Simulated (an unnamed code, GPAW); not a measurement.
# propane-1,3-diamine between two Pd chains: relaxation, then transmission at several levels, part 3 of 5

How well does propane-1,3-diamine between two Pd chains conduct once its atoms have relaxed, and how much do cheaper levels lose?

GPAW 26.7.0 and the unnamed code; unnamed-code plane waves; relaxation of the junction with the lead ends held; PAW set soft_1 (the session's first sound run).

So far, transmission at the Fermi level (one spin): step 3 (plane waves, PBE) 0.0182.

**4. Double-zeta polarised basis**

The script solves lead and junction separately, takes H and S in the orbital basis, and joins semi-infinite leads through their self-energies; the dzp basis is the working standard.

This step: GPAW LCAO, PAW setups; Landauer transmission from Green's functions with principal layers (ASE), zero bias (GPAW 26.7.0).

Contents of run.py:

```python
import json
import numpy as np
from ase import Atoms
from ase.transport.calculators import TransportCalculator
from gpaw import GPAW, FermiDirac
from gpaw.lcao.tools import get_lcao_hamiltonian
from scipy.linalg import eigh

# The junction with lead layers at both ends, along the third cell vector
device = Atoms(
    ['Pd', 'Pd', 'Pd', 'Pd', 'Pd', 'Pd', 'Pd', 'Pd', 'H', 'H', 'N', 'H', 'H', 'C', 'H', 'H', 'C', 'C', 'H', 'H', 'N', 'H', 'H', 'Pd', 'Pd', 'Pd', 'Pd', 'Pd', 'Pd', 'Pd', 'Pd'],
    positions=[
        [4.98996, 4.50000, 1.25000],
        [4.98996, 4.50000, 3.75000],
        [4.98996, 4.50000, 6.25000],
        [4.98996, 4.50000, 8.75000],
        [4.98996, 4.50000, 11.25000],
        [4.98996, 4.50000, 13.75000],
        [3.92331, 4.50172, 15.99337],
        [4.80945, 4.50079, 18.36237],
        [3.41555, 3.69093, 20.41739],
        [3.42919, 5.32667, 20.42119],
        [4.03773, 4.50365, 20.42766],
        [5.49740, 3.60747, 21.64187],
        [5.51107, 5.37059, 21.64663],
        [4.85030, 4.49400, 21.67732],
        [3.34548, 3.61832, 22.97354],
        [3.35985, 5.38679, 22.97828],
        [4.01265, 4.49719, 22.97547],
        [4.85179, 4.48699, 24.27269],
        [5.51443, 5.36207, 24.30641],
        [5.49710, 3.59893, 24.30378],
        [4.04049, 4.49322, 25.52313],
        [3.43247, 5.31658, 25.53281],
        [3.41784, 3.68086, 25.53155],
        [4.81330, 4.48708, 27.58769],
        [3.92014, 4.51025, 29.95368],
        [4.98996, 4.50000, 32.19520],
        [4.98996, 4.50000, 34.69520],
        [4.98996, 4.50000, 37.19520],
        [4.98996, 4.50000, 39.69520],
        [4.98996, 4.50000, 42.19520],
        [4.98996, 4.50000, 44.69520]],
    cell=[[9.97992, 0.0, 0.0], [0.0, 9.0, 0.0], [0.0, 0.0, 45.9452]],
    pbc=True)

# One principal layer of the lead: the first 5 atoms of the device
lead = Atoms(
    ['Pd', 'Pd', 'Pd', 'Pd', 'Pd'],
    positions=[
        [4.98996, 4.50000, 1.25000],
        [4.98996, 4.50000, 3.75000],
        [4.98996, 4.50000, 6.25000],
        [4.98996, 4.50000, 8.75000],
        [4.98996, 4.50000, 11.25000]],
    cell=[[9.97992, 0.0, 0.0], [0.0, 9.0, 0.0], [0.0, 0.0, 12.5]],
    pbc=True)

settings = dict(mode='lcao', basis='dzp', xc='PBE', h=0.18,
                occupations=FermiDirac(0.1), maxiter=250,
                mixer=dict(beta=0.1, nmaxold=8, weight=100.0),
                convergence=dict(density=0.0001))
energies = np.arange(-2, 2 + 1e-9, 0.025)
eta = 0.0001
n1, n2 = 1, 1
# k and -k transmit alike, so half of the mesh across the current serves
mesh = [(i, j) for i in range(n1) for j in range(n2) if (i, j) <= (-i % n1, -j % n2)]
weights = np.array([1 if (i, j) == (-i % n1, -j % n2) else 2 for i, j in mesh]) / (n1 * n2)


def ground_state(atoms, size, txt):
    atoms.calc = GPAW(kpts={'size': size, 'gamma': True}, symmetry={'tolerance': 1e-3}, txt=txt, **settings)
    atoms.get_potential_energy()
    return atoms.calc.get_fermi_level()


def blocks(atoms, fermi, points, nz, cells):
    """H - E_F S and S between cell 0 and the cells above it, at each point across the current."""
    kz = np.arange(nz) / nz
    calc = atoms.calc.fixed_density(kpts=[(*k, z) for k in points for z in kz], symmetry='off', txt=None)
    H, S = get_lcao_hamiltonian(calc)
    H = (H - fermi * S).reshape(len(H), len(points), nz, *S.shape[1:])
    S = S.reshape(H.shape[1:])
    phases = [np.exp(-2j * np.pi * kz * R) / nz for R in cells]
    return [(np.einsum('skzij,z->ksij', H, p), np.einsum('kzij,z->kij', S, p)) for p in phases]


def pair(a, b):
    return np.block([[a, b], [b.T.conj(), a]])


def count_channels(h, s, cells, nk=240):
    """Half the number of times that the lead's bands cross each energy, unfolded to its shortest repeat."""
    b = len(h) // cells
    bands = []
    for k in (np.arange(nk + 1) + 0.5) / nk:
        hk, sk = h[:b, :b].copy(), s[:b, :b].copy()
        for R in range(1, cells):
            phase, block = np.exp(2j * np.pi * k * R), slice(R * b, (R + 1) * b)
            hk += h[:b, block] * phase + (h[:b, block] * phase).T.conj()
            sk += s[:b, block] * phase + (s[:b, block] * phase).T.conj()
        w, u = eigh(sk)
        x = u[:, w > 1e-5] / w[w > 1e-5]**0.5  # drop near-dependent combinations
        bands.append(np.r_[eigh(x.T.conj() @ hk @ x, eigvals_only=True), [1e9] * (w <= 1e-5).sum()])
    below = np.array(bands)[:, :, None] < energies
    return (below[1:] != below[:-1]).sum((0, 1)) / 2


fermi_lead = ground_state(lead, (1, 1, 9), 'lead.txt')
fermi_device = ground_state(device, (1, 1, 2), 'device.txt')
T, channels, eigen, tail, misfit, shifts = [], [], [], 0.0, 0.0, []
for first in range(0, len(mesh), 115):
    points = [(i / n1, j / n2) for i, j in mesh[first:first + 115]]
    (H0k, S0k), (H1k, S1k), (H2k, _) = blocks(lead, fermi_lead, points, 5, range(3))
    [(Hk, Sk)] = blocks(device, fermi_device, points, 2, [0])
    tail = max(tail, abs(H2k).max())
    for H0, S0, H1, S1, H, S in zip(H0k, S0k, H1k, S1k, Hk, Sk):
        n = len(S0)
        # Shift the lead onto the potential of the device's first layer
        shift = ((H[:, 0, 0] - H0[:, 0, 0]) / S0[0, 0]).real.mean()
        shifts.append(shift)
        misfit = max(misfit, abs(H[:, :n, :n] - H0 - shift * S0).max())
        Tk, Ck, Ek = [], [], []
        for s in range(len(H)):
            t = s % len(H0)  # a lead without moments serves both spins
            h1, s1 = pair(H0[t] + shift * S0, H1[t] + shift * S1), pair(S0, S1)
            leads = dict(h1=h1, s1=s1, energies=energies, eta=eta, eta1=eta, eta2=eta)
            calc = TransportCalculator(h=H[s], s=S, eigenchannels=3, **leads)
            Tk.append(calc.get_transmission())
            Ek.append(np.sort(calc.eigenchannels_ne, axis=0)[::-1])
            Ck.append(count_channels(h1, s1, 10))
        T.append(Tk)
        channels.append(Ck)
        eigen.append(Ek)
T, channels = np.array(T), np.array(channels)
mean, open_channels = np.einsum('kse,k->se', T, weights), np.einsum('kse,k->se', channels, weights)

print(f'basis functions: device {len(S)}, principal layer {n}')
print(f'Fermi level: lead {fermi_lead:.4f} eV, device {fermi_device:.4f} eV; lead shifted by {np.mean(shifts):.4f} eV')
print(f'largest coupling past the next layer {tail:.2e} eV, largest misfit of the first layer {misfit:.3f} eV')
print('  E-E_F (eV)   ' + 'T (one spin)  channels')
for e, t, c in zip(energies, mean.T, open_channels.T):
    print(f'{e:10.3f}  ', *[f'{x:11.4e}' for x in t], *[f'{x:9.4f}' for x in c])

kT = 8.617333e-5 * 300
fine = np.linspace(energies[0], energies[-1], 4001)
both = np.exp(np.interp(fine, energies, np.log(np.maximum(mean.sum(0) * 2 / len(mean), 1e-30))))
fermi = lambda mu: 1 / (1 + np.exp(np.clip((fine - mu) / kT, -200, 200)))
slope = fermi(0) * (1 - fermi(0)) / kT
G = np.trapezoid(both * slope, fine) / 2
seebeck = -np.trapezoid(both * slope * fine, fine) / (2 * G * 300) * 1e6
print(f'conductance at 300 K: {G:.5g} G0 a cell; thermopower {seebeck:.4g} uV/K')
bias = [0.1, 0.2, 0.5, 1.0, 1.5, 2.0]
current = [38.74 * np.trapezoid(both * (fermi(V / 2) - fermi(-V / 2)), fine) for V in bias]
for V, I in zip(bias, current):
    print(f'current from the zero-bias T(E) at {V} V: {I:.5g} uA')
zero = abs(energies).argmin()
json.dump(dict(energies=energies.tolist(), T=mean.tolist(), channels=open_channels.tolist(), G=G, seebeck=seebeck,
               bias=bias, current=current, tail=tail, misfit=misfit, shift=np.mean(shifts), n_device=len(S), n_lead=n,
               fermi=[fermi_lead, fermi_device], energy=device.get_potential_energy(),
               moments=device.get_magnetic_moments().tolist(), mesh=mesh, weights=weights.tolist(),
               T_k=T[:, :, zero].tolist(), eigen=np.array(eigen[0]).tolist()), open('result.json', 'w'))
```

The run is started by

```console
$ OMP_NUM_THREADS=1 OPENBLAS_NUM_THREADS=1 python run.py
```

The program printed:

```text
basis functions: device 547, principal layer 135
Fermi level: lead -4.1197 eV, device -3.6247 eV; lead shifted by -0.0011 eV
largest coupling past the next layer 1.07e-04 eV, largest misfit of the first layer 0.071 eV
  E-E_F (eV)   T (one spin)  channels
    -2.000    1.6813e-03    3.0000
    -1.975    1.7113e-03    3.0000
    -1.950    1.7488e-03    3.0000
    -1.925    1.7958e-03    3.0000
    -1.900    1.8496e-03    3.0000
    -1.875    1.9207e-03    3.0000
    -1.850    2.0042e-03    3.0000
    -1.825    2.1035e-03    3.0000
    -1.800    2.2214e-03    3.0000
    -1.775    2.3607e-03    3.0000
    -1.750    2.5254e-03    3.0000
    -1.725    2.7198e-03    3.0000
    -1.700    2.9496e-03    3.0000
    -1.675    3.2220e-03    3.0000
    -1.650    3.5456e-03    3.0000
    -1.625    3.9317e-03    3.0000
[...]
1.825    7.2136e-03    1.0000
     1.850    7.5023e-03    1.0000
     1.875    7.8454e-03    1.0000
     1.900    8.2544e-03    1.0000
     1.925    8.7446e-03    1.0000
     1.950    9.3356e-03    1.0000
     1.975    1.0053e-02    1.0000
     2.000    1.0932e-02    1.0000
conductance at 300 K: 0.018246 G0 a cell; thermopower -15.27 uV/K
current from the zero-bias T(E) at 0.1 V: 0.14283 uA
current from the zero-bias T(E) at 0.2 V: 0.29412 uA
current from the zero-bias T(E) at 0.5 V: 0.8345 uA
current from the zero-bias T(E) at 1.0 V: 1.9715 uA
current from the zero-bias T(E) at 1.5 V: 2.7962 uA
current from the zero-bias T(E) at 2.0 V: 3.1322 uA
```

Numbers from this step:

```
conductance                                    : 0.01825 G₀
largest coupling past the next principal layer : 1.07e-4 eV
largest misfit of the first principal layer    : 0.07108 eV
shift that aligns the lead                     : -0.001084 eV
basis functions of the junction                : 547
basis functions of a principal layer           : 135
transmission at the Fermi level (one spin)     : 0.01778
```

One spin. Transmission, zone mean against energy, zero at the Fermi level:

```
energy (eV)  transmission, zone mean
     -2.000                  0.00168
     -1.800                  0.00222
     -1.600                  0.00439
     -1.400                   0.0143
     -1.200                   0.0556
     -1.125                   0.0666
     -1.000                   0.0146
     -0.800                  0.00615
     -0.600                   0.0404
     -0.475                   0.0867
     -0.400                   0.0302
     -0.300                   0.0624
     -0.200                   0.0223
      0.000                   0.0178
      0.125                   0.0300
      0.200                   0.0205
      0.400                   0.0127
      0.600                  0.00968
      0.800                  0.00803
      1.000                  0.00697
      1.200                  0.00627
      1.400                  0.00592
      1.600                  0.00600
      1.800                  0.00697
      2.000                   0.0109
```

Crossings of the lead's bands, unfolded to its shortest repeat. Table of open channels, zone mean by energy, zero at the Fermi level:

```
energy (eV)  open channels, zone mean
     -2.000                         3
     -1.800                         3
     -1.600                         3
     -1.400                         3
     -1.200                         3
     -1.000                         5
     -0.800                         5
     -0.600                         5
     -0.400                         4
     -0.200                         4
      0.000                         4
      0.200                         1
      0.400                         1
      0.600                         1
      0.800                         1
      1.000                         1
      1.200                         1
      1.400                         1
      1.600                         1
      1.800                         1
      2.000                         1
```

Not self-consistent under bias; the bias window is split evenly. Table of current through one cell, from the zero-bias transmission by bias:

```
bias (V)  current through one cell, from the zero-bias transmission (μA)
   0.100                                                           0.143
   0.200                                                           0.294
   0.500                                                           0.834
   1.000                                                            1.97
   1.500                                                            2.80
   2.000                                                            3.13
```

Transmission of the three most open eigenchannels against energy, zero at the Fermi level:

```
energy (eV)  channel 1  channel 2  channel 3
     -2.000    0.00168     2.3e-7    1.0e-10
     -1.900    0.00185     6.4e-7          0
     -1.800    0.00222     1.4e-6          0
     -1.700    0.00295     2.3e-6     1.0e-9
     -1.600    0.00439     3.1e-6     1.3e-8
     -1.500    0.00743     3.4e-6     4.2e-8
     -1.400     0.0143     2.7e-6     1.1e-7
     -1.300     0.0298     1.3e-6     2.7e-7
     -1.200     0.0556     6.3e-7     3.1e-7
     -1.100     0.0644     2.0e-6     1.8e-9
     -1.000     0.0146     1.0e-5     5.1e-7
     -0.900    0.00881     1.6e-5     5.3e-7
     -0.800    0.00605     9.3e-5     3.8e-6
     -0.700     0.0145     1.1e-4     5.9e-5
     -0.600     0.0403     6.4e-5     1.5e-5
     -0.500     0.0575     1.9e-6     5.8e-7
     -0.400     0.0302     1.6e-5     3.0e-6
     -0.300     0.0621     2.4e-4     1.1e-4
     -0.200     0.0219     3.2e-4     5.3e-5
     -0.100     0.0157     6.6e-5     5.6e-5
      0.000     0.0177     2.1e-5     1.2e-5
      0.100     0.0249     3.1e-6     1.1e-6
      0.200     0.0205          0          0
      0.300     0.0155          0          0
      0.400     0.0127    1.5e-12          0
      0.500     0.0109    3.5e-12          0
      0.600    0.00968    6.9e-12          0
      0.700    0.00875    1.2e-11          0
      0.800    0.00803    2.1e-11          0
      0.900    0.00744    3.4e-11          0
      1.000    0.00697    5.3e-11          0
      1.100    0.00658    8.1e-11          0
      1.200    0.00627    1.2e-10          0
      1.300    0.00605    1.9e-10          0
      1.400    0.00592    2.8e-10          0
      1.500    0.00589    4.3e-10          0
      1.600    0.00600    6.5e-10          0
      1.700    0.00632     1.0e-9          0
      1.800    0.00697     1.5e-9          0
      1.900    0.00825     2.3e-9          0
      2.000     0.0109     3.2e-9          0
```

At the Fermi level T is 0.0178 against 0.0182 in plane waves. Couplings past the next layer reach 1.1e-4 eV, small enough to drop; the matrix elements of the cell's first layer differ from the bulk lead's by up to 0.071 eV. That layer keeps its own values in the calculation, and only beyond it is the lead taken as perfect. The Fermi levels of lead and junction count from different zeros of potential, one for each periodic cell; with both set to zero, the small remaining shift is what aligns them. By hand: G = 0.01825 × 77.48 μS = 1.41 μS, a resistance of 707 kΩ; at 0.1 V a linear junction would pass 0.141 μA, and the integral over the bias window gives 0.143 μA.

**5. Single-zeta polarised basis**

One radial function a shell plus polarisation makes the matrices smaller; the question is what that costs.

run.py, as its differences from that of step 4:

```diff
@@ -58,3 +58,3 @@
 
-settings = dict(mode='lcao', basis='dzp', xc='PBE', h=0.18,
+settings = dict(mode='lcao', basis='szp(dzp)', xc='PBE', h=0.18,
                 occupations=FermiDirac(0.1), maxiter=250,
```

The program printed:

```text
basis functions: device 325, principal layer 75
Fermi level: lead -4.2819 eV, device -3.8134 eV; lead shifted by -0.0015 eV
largest coupling past the next layer 1.09e-04 eV, largest misfit of the first layer 0.052 eV
  E-E_F (eV)   T (one spin)  [channel counts left out]
    -2.000    7.6712e-04
    -1.975    7.9864e-04
    -1.950    8.3374e-04
[...]
1.975    7.7056e-03
     2.000    7.7291e-03
conductance at 300 K: 0.016475 G0 a cell; thermopower -7.608 uV/K
current from the zero-bias T(E) at 0.1 V: 0.1263 uA
current from the zero-bias T(E) at 0.2 V: 0.24547 uA
current from the zero-bias T(E) at 0.5 V: 0.63601 uA
current from the zero-bias T(E) at 1.0 V: 1.6855 uA
current from the zero-bias T(E) at 1.5 V: 2.5279 uA
current from the zero-bias T(E) at 2.0 V: 2.8511 uA
```

Numbers from this step:

| Quantity | Value |
| --- | --- |
| conductance | 0.01647 G₀ |
| largest coupling past the next principal layer | 1.09e-4 eV |
| largest misfit of the first principal layer | 0.05249 eV |
| shift that aligns the lead | -0.001507 eV |
| basis functions of the junction | 325 |
| basis functions of a principal layer | 75 |
| transmission at the Fermi level (one spin) | 0.01662 |

One spin. The transmission, zone mean by energy, zero at the Fermi level:

```
energy (eV)  transmission, zone mean
     -2.000                   7.7e-4
     -1.800                  0.00120
     -1.600                  0.00288
     -1.400                   0.0112
     -1.200                   0.0472
     -1.175                   0.0538
     -1.000                  0.00778
     -0.800                  0.00783
     -0.625                   0.0468
     -0.600                   0.0435
     -0.400                   0.0372
     -0.300                   0.0829
     -0.200                   0.0166
      0.000                   0.0166
      0.200                   0.0119
      0.400                  0.00972
      0.600                  0.00896
      0.800                  0.00844
      1.000                  0.00800
      1.200                  0.00767
      1.400                  0.00747
      1.600                  0.00742
      1.800                  0.00753
      2.000                  0.00773
```

The conductance, 0.0165 G₀, lies 10 % below that of the dzp run.

**6. Minimal basis**

The minimal basis is the cheapest rung: no second zeta and no polarisation.

run.py, as its differences from that of step 5:

```diff
@@ -58,3 +58,3 @@
 
-settings = dict(mode='lcao', basis='szp(dzp)', xc='PBE', h=0.18,
+settings = dict(mode='lcao', basis='sz(dzp)', xc='PBE', h=0.18,
                 occupations=FermiDirac(0.1), maxiter=250,
```

The program printed:

```text
basis functions: device 222, principal layer 60
Fermi level: lead -4.2986 eV, device -3.7892 eV; lead shifted by -0.0038 eV
largest coupling past the next layer 1.08e-04 eV, largest misfit of the first layer 0.049 eV
  E-E_F (eV)   T (one spin)  [channel counts left out]
    -2.000    5.0249e-04
    -1.975    5.2150e-04
    -1.950    5.4358e-04
[...]
1.975    8.8924e-03
     2.000    8.9909e-03
conductance at 300 K: 0.016591 G0 a cell; thermopower -12.68 uV/K
current from the zero-bias T(E) at 0.1 V: 0.12778 uA
current from the zero-bias T(E) at 0.2 V: 0.24877 uA
current from the zero-bias T(E) at 0.5 V: 0.60517 uA
current from the zero-bias T(E) at 1.0 V: 1.3842 uA
current from the zero-bias T(E) at 1.5 V: 2.0982 uA
current from the zero-bias T(E) at 2.0 V: 2.3556 uA
```

Numbers from this step:

```
conductance                                    : 0.01659 G₀
largest coupling past the next principal layer : 1.08e-4 eV
largest misfit of the first principal layer    : 0.04939 eV
shift that aligns the lead                     : -0.003773 eV
basis functions of the junction                : 222
basis functions of a principal layer           : 60
transmission at the Fermi level (one spin)     : 0.01625
```

One spin. Transmission, zone mean against energy, zero at the Fermi level:

```
energy (eV)  transmission, zone mean
     -2.000                   5.0e-4
     -1.900                   6.0e-4
     -1.800                   7.9e-4
     -1.700                  0.00116
     -1.600                  0.00192
     -1.500                  0.00356
     -1.400                  0.00722
     -1.300                   0.0148
     -1.200                   0.0270
     -1.175                   0.0322
     -1.100                   0.0152
     -1.000                  0.00607
     -0.900                  0.00368
     -0.800                  0.00426
     -0.700                   0.0200
     -0.600                   0.0429
     -0.500                   0.0251
     -0.400                   0.0264
     -0.300                   0.0479
     -0.200                   0.0146
     -0.100                   0.0136
      0.000                   0.0163
      0.050                   0.0226
      0.100                   0.0158
      0.200                   0.0121
      0.300                   0.0104
      0.400                  0.00946
      0.500                  0.00891
      0.600                  0.00852
      0.700                  0.00824
      0.800                  0.00802
      0.900                  0.00786
      1.000                  0.00774
      1.100                  0.00766
      1.200                  0.00762
      1.300                  0.00762
      1.400                  0.00766
      1.500                  0.00775
      1.600                  0.00788
      1.700                  0.00807
      1.800                  0.00831
      1.900                  0.00862
      2.000                  0.00899
```

The conductance, 0.0166 G₀, lies 9.1 % below that of the dzp run.

[end of part 3 of 5]

[Logs are printed without paths, hosts, clocks, repeated set-up lines and the standing remarks that a program may print on its own settings, such as how far it seeks lower states.]

[Hosts, paths, dates, database ids (printed as entryN), source tags and the programs' standing remarks are cut or masked in the printed files.]
